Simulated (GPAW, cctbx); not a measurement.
## CdSiP2: deformation density and structure factors from DFT

Question: by how much does bonding change the X-ray structure factors of CdSiP2, how firmly does DFT give the change, and what does a routine refinement make of it?

The structure was built from the chalcopyrite structure type, with a starting volume within about 10 % of a database entry's, and then relaxed; it need not be the stable form. All numbers below are calculated.

## Step 1: Relax the structure

The density hangs on the geometry, so cell and atoms are relaxed first, with the symmetry held. The cutoff is set higher than for the density because stress converges slowly with plane waves.

Settings: GPAW 26.7.0, PBE, 570 eV, 3×3×3 k-points, Fermi–Dirac width 0.05 eV, BFGS to 0.03 eV/Å.

```text
cell
1.0
     5.391333387    0.000000000    0.000000000
     0.000000000    5.391333387    0.000000000
    -2.695666694   -2.695666694    5.310463386
P Cd Si
4 2 2
Direct
0.625000000 0.130000000 0.750000000
0.125000000 0.620000000 0.750000000
0.380000000 0.375000000 0.250000000
0.870000000 0.875000000 0.250000000
0.000000000 0.000000000 0.000000000
0.250000000 0.750000000 0.500000000
0.500000000 0.500000000 0.000000000
0.750000000 0.250000000 0.500000000
```

```console
$ OMP_NUM_THREADS=1 mpirun -n 4 gpaw python run.py > gpaw.log
```

```text
BFGS:    0      -33.980696        2.950398
BFGS:    1      -34.515986        2.291497
BFGS:    2      -35.505206        0.987179
BFGS:    3      -35.571300        0.872222
...
BFGS:   13      -35.824701        0.110485
BFGS:   14      -35.828579        0.034497
BFGS:   15      -35.829085        0.008762
cell  5.7283 5.7283 6.6537  115.50 115.50 90.00
volume 173.215 A^3, largest force 0.003 eV/A, largest stress 0.06 GPa
```

The cell moved far, while the k-mesh and basis were chosen for the start, so the final shape may be somewhat biased.

After 15 steps the volume has changed by +12.2 % and the energy by -1.848 eV; the largest stress left is 0.06 GPa. It took 2.1 min on 4 cores of Intel(R) Xeon(R) CPU @ 2.60GHz (Ice Lake) (shared host), peak memory 1.2 GiB.

Relaxed structure: I-42d (no. 122), a = 5.7283 Å, b = 5.7283 Å, c = 10.5574 Å, α = 90.00°, β = 90.00°, γ = 90.00°.

```
atom  mult.       x    y    z
 Cd1      4       0  1/2  1/4
  P1      8  0.7052  1/4  1/8
 Si1      4     1/2    0  1/4
```

## Step 2: The all-electron density

X-rays see the whole electron density, so the PAW density is rebuilt with its core regions. Subtracting spherical free atoms from the same code cancels the cores and leaves the deformation density Δρ, the part due to bonding.

Settings: PBE, 450 eV, 4×4×4 k-points, Fermi–Dirac width 0.05 eV; primitive cell of 8 atoms.

```console
$ OMP_NUM_THREADS=1 mpirun -n 4 gpaw python run.py > gpaw.log
```

```text
|iter:   1|       0s |  -37.027804 | -0.06 |       |
|iter:   2|       1s |  -36.828524 | -1.68 | -1.02 |
|iter:   3|       2s |  -36.110595 | -1.05 | -1.06 |
...
|iter:   7|       7s |  -35.789058c| -5.38 | -2.87 |
|iter:   8|       8s |  -35.789069c| -6.60 | -3.50 |
|iter:   9|       9s |  -35.789070c| -7.76c| -4.12c|
```

```text
gpts.py:43: UserWarning: Initial realspace grid (30,30,35) inconsistent with symmetries.
gpts.py:43: UserWarning: Initial realspace grid (30,30,35) inconsistent with symmetries.
gpts.py:43: UserWarning: Initial realspace grid (30,30,35) inconsistent with symmetries.
gpts.py:43: UserWarning: Initial realspace grid (30,30,35) inconsistent with symmetries.
gpts.py:70: UserWarning: Using symmetrized grid: (35,35,35).
gpts.py:70: UserWarning: Using symmetrized grid: (35,35,35).
gpts.py:70: UserWarning: Using symmetrized grid: (35,35,35).
gpts.py:70: UserWarning: Using symmetrized grid: (35,35,35).
grid (70, 70, 70)  electrons 184.000  moved by bonding 2.028 e
deformation density beyond 0.5 A of the nuclei: max 0.201, min -0.111 e/A^3
atom        x       y       z   Voronoi charge  moment
Cd1    0.2500  0.7500  0.5000      0.306       0.00
Cd2    0.0000  0.0000  0.0000      0.306       0.00
P 3    0.8302  0.3750  0.2500     -0.219       0.00
P 4    0.4198  0.8750  0.2500     -0.219       0.00
P 5    0.1250  0.1698  0.7500     -0.219       0.00
P 6    0.6250  0.5802  0.7500     -0.219       0.00
Si7    0.7500  0.2500  0.5000      0.132       0.00
Si8    0.5000  0.5000  0.0000      0.132       0.00
mean inner potential of superposed free atoms 14.208 V
total magnetic moment 0.000 muB
```

Deformation density in a plane through the shortest contact of the P atom at the origin, in 0.01 e/Å³ (clipped at ±99); x from -1.6 to 3.9 Å, y from 2.4 down to -2.4 Å:

```text
 -7   .   .  -8  -7  -4  -2  -1  -1  -1  -1  -1  -1  -1  -1  -1
  1   .   .  -8  -8  -4  -2  -1  -1  -1  -1  -1  -1  -1  -1  -1
  0   .   0   2   1   0  -1  -1  -2  -2  -2  -1  -1  -1  -1  -1
 -2  -3   8  17  12   4   0   0  -2  -4  -5  -3  -1  -1  -1  -1
 -1   1  11  18  11   0  -1   3   2  -6 -10  -7  -3  -2  -2  -1
 -2  -1   1   1   .  -6   1  13  11  -2  -5   .  -6  -6  -3  -2
 -2  -3  -6  -8   .   .   6  19  16   3   .   .  -8 -10  -5  -3
 -1  -1  -1   0   .  -7  -1  10   8  -2  -4   .  -4  -5  -3  -2
 -1   0   3   5   1  -5  -4   0   0  -3   1  10  12   6   1   0
 -1   0   2   3   1  -1  -2  -2  -1   0   7  17  17   8   2   2
 -1  -1   0   0   0  -1  -1  -1  -1   1   4   7   5  -2   0   6
 -1  -1  -1  -1  -1  -1  -1  -1  -1  -1  -1  -4   .   .   2  11
 -1  -1  -1  -1  -1  -1  -1  -1  -1  -1  -1  -2   .   .   1   8
```

Atoms in or within 0.15 Å of the plane: P (0.0, 0.0), Si (2.3, 0.0), Si (-1.1, 2.0) Å. Dots mark points within about 0.45 Å of a nucleus; large values next to them are atomic features.

P gains most (-0.22 e) and Cd loses most (+0.31 e), as electronegativity suggests. Such charges fall far short of formal ones, since overlapping free atoms already put density on their neighbours. Along the shortest contact from the P atom at the map's origin, P–Si at 2.27 Å, Δρ is +0.20 e/Å³ at the midpoint: a bond charge, the mark of covalency. At the midpoints of other shortest contacts it is +0.07 (Cd–P, 2.58 Å) e/Å³. Point values carry grid noise of about 0.01 e/Å³. The run needed 9 iterations, 20 s.

## Step 3: Structure factors

The Fourier components of Δρ, added to those of the free atoms, give the static X-ray structure factors; the Mott–Bethe relation turns them into the Fourier components V of the potential that fast electrons feel.

```text
static structure factors of the conventional cell: F in electrons, V (Mott-Bethe) in volts
   h  k  l      d  |F| table  |F| free   |F| DFT   change   |V| free  |V| DFT  change %
   1  0  1  5.0349    77.812    77.860    77.378   -0.482     0.550    0.712     29.4
   1  1  2  3.2135   226.714   226.876   227.440    0.564     6.481    6.369     -1.7
   1  0  3  2.9985    98.822    98.726    98.793    0.067     1.678    1.670     -0.5
   2  0  0  2.8641   121.731   121.572   120.530   -1.043     1.703    1.816      6.6
   0  0  4  2.6393   113.154   112.912   112.195   -0.717     1.391    1.457      4.8
   2  0  2  2.5175     6.395     6.409     6.458    0.049     0.239    0.235     -1.7
   2  1  1  2.4895    96.643    96.504    96.324   -0.180     1.751    1.758      0.4
   2  1  3  2.0711    70.261    70.079    69.847   -0.233     0.970    0.983      1.3
   2  2  0  2.0253   243.868   243.749   243.195   -0.554     5.738    5.768      0.5
   1  0  5  1.9812    86.817    86.658    86.505   -0.152     1.359    1.367      0.6
   2  0  4  1.9409   245.293   245.159   244.653   -0.506     5.661    5.686      0.4
   3  0  1  1.8789   101.959   101.832   101.744   -0.087     1.831    1.835      0.2
   3  1  0  1.8114    10.586    10.597    10.579   -0.019     0.312    0.313      0.3
   3  1  2  1.7134   177.308   177.104   176.369   -0.736     3.496    3.528      0.9
```

The largest X-ray change is -1.04 e on 200, 0.9 % of |F|. For electrons V goes as (Z − F)/g², so a change of F counts against Z − F, which is small at low angle and wherever the atoms' terms cancel: |V| of 101 moves by +29.4 % (0.55 to 0.71 V) against -0.6 % in |F|. The last three rows still change by up to 0.74 e; the table stops while the angles are still low. The tabulated Hartree–Fock atoms differ from the free DFT atoms by up to 0.24 e, so the choice of reference atom matters too.

## Step 4: How cheap can the run be?

Cutoff and k-mesh: one is changed at a time, to find what the result needs.

```csv
run,ΔF 200 (e),ΔF 004 (e),ΔF 112 (e),q(P) (e),moved (e),time
450 eV 4×4×4,-1.043,-0.717,+0.564,-0.219,2.028,20 s
250 eV 4×4×4,-1.061,-0.740,+0.544,-0.218,2.073,10 s
350 eV 4×4×4,-1.051,-0.728,+0.557,-0.219,2.039,14 s
750 eV 4×4×4,-1.041,-0.716,+0.568,-0.219,2.028,40 s
450 eV 2×2×2,-1.090,-0.708,+0.584,-0.226,2.080,13 s
450 eV 3×3×3,-1.049,-0.718,+0.567,-0.221,2.036,13 s
```

Within 0.02 e of the base on all three: 450 eV 3×3×3, 350 eV 4×4×4 and 750 eV 4×4×4. The largest error, 0.047 e, comes with 450 eV 2×2×2. Times are from shared hosts.

## Step 5: Refining ordinary atoms against data with bonding

Routine crystallography fits spherical atoms. To see the bias, intensities are simulated from tabulated atoms plus the DFT change ΔF, so that bonding alone can misfit (7666 reflections of the full sphere, merged to the counts below, to 0.45 Å, 0.5 % proportional noise plus counting noise, assumed isotropic U as listed, Δρ smeared by the mean U) and refined with cctbx over different ranges.

```csv
range,data,R1,GooF,U Cd1 (true 0.0029),U P1 (true 0.0044),U Si1 (true 0.0044),largest shift (Å),"Δρ max, min (e/Å³)"
all data,1004,0.0037,1.04,0.0029,0.0044,0.0044,0.0000,"0.16, -0.18"
"low resolution, d > 0.84",154,0.0031,1.31,0.0028,0.0043,0.0043,0.0004,"0.09, -0.08"
"high order, d < 0.75",790,0.0040,0.97,0.0029,0.0044,0.0044,0.0001,"0.14, -0.14"
"occupancies free, d > 0.7",264,0.0031,1.21,0.0029,0.0043,0.0043,0.0001,"0.11, -0.09"
```

With all data GooF is 1.04, diluted by the many high-angle data; the misfit shows at low resolution; the top residual peak, near noise level, lies 1.16 Å from P and 1.26 Å from Si, between them. No U is off by more than 3 s.u. at low resolution. With Cd1 held at 1 and the scale free, the other occupancies refine to P1 1.001(0.002) and Si1 0.998(0.002), within three s.u. of full.

## Step 6: Answer

Bonding moves 2.03 e in the primitive cell of CdSiP2 and changes the structure factors of the conventional cell in the table above by at most 1.04 e (200, 0.9 %). The shortest bond, P–Si, has Δρ = +0.20 e/Å³ at its midpoint, a covalent bond charge. Within 0.02 e of the base on all three: 450 eV 3×3×3, 350 eV 4×4×4 and 750 eV 4×4×4. The largest error, 0.047 e, comes with 450 eV 2×2×2. With all data GooF is 1.04, diluted by the many high-angle data. Limits: static density, frozen cores, no spin–orbit coupling.

[Outputs are excerpts: Python notices, other lines and further rows are left out; steps that failed or that the build refused (PBEsol, TPSS) are not shown.]

[Logs are printed without paths, hosts, clocks, repeated set-up lines and the standing remarks that a program may print on its own settings, such as how far it seeks lower states.]
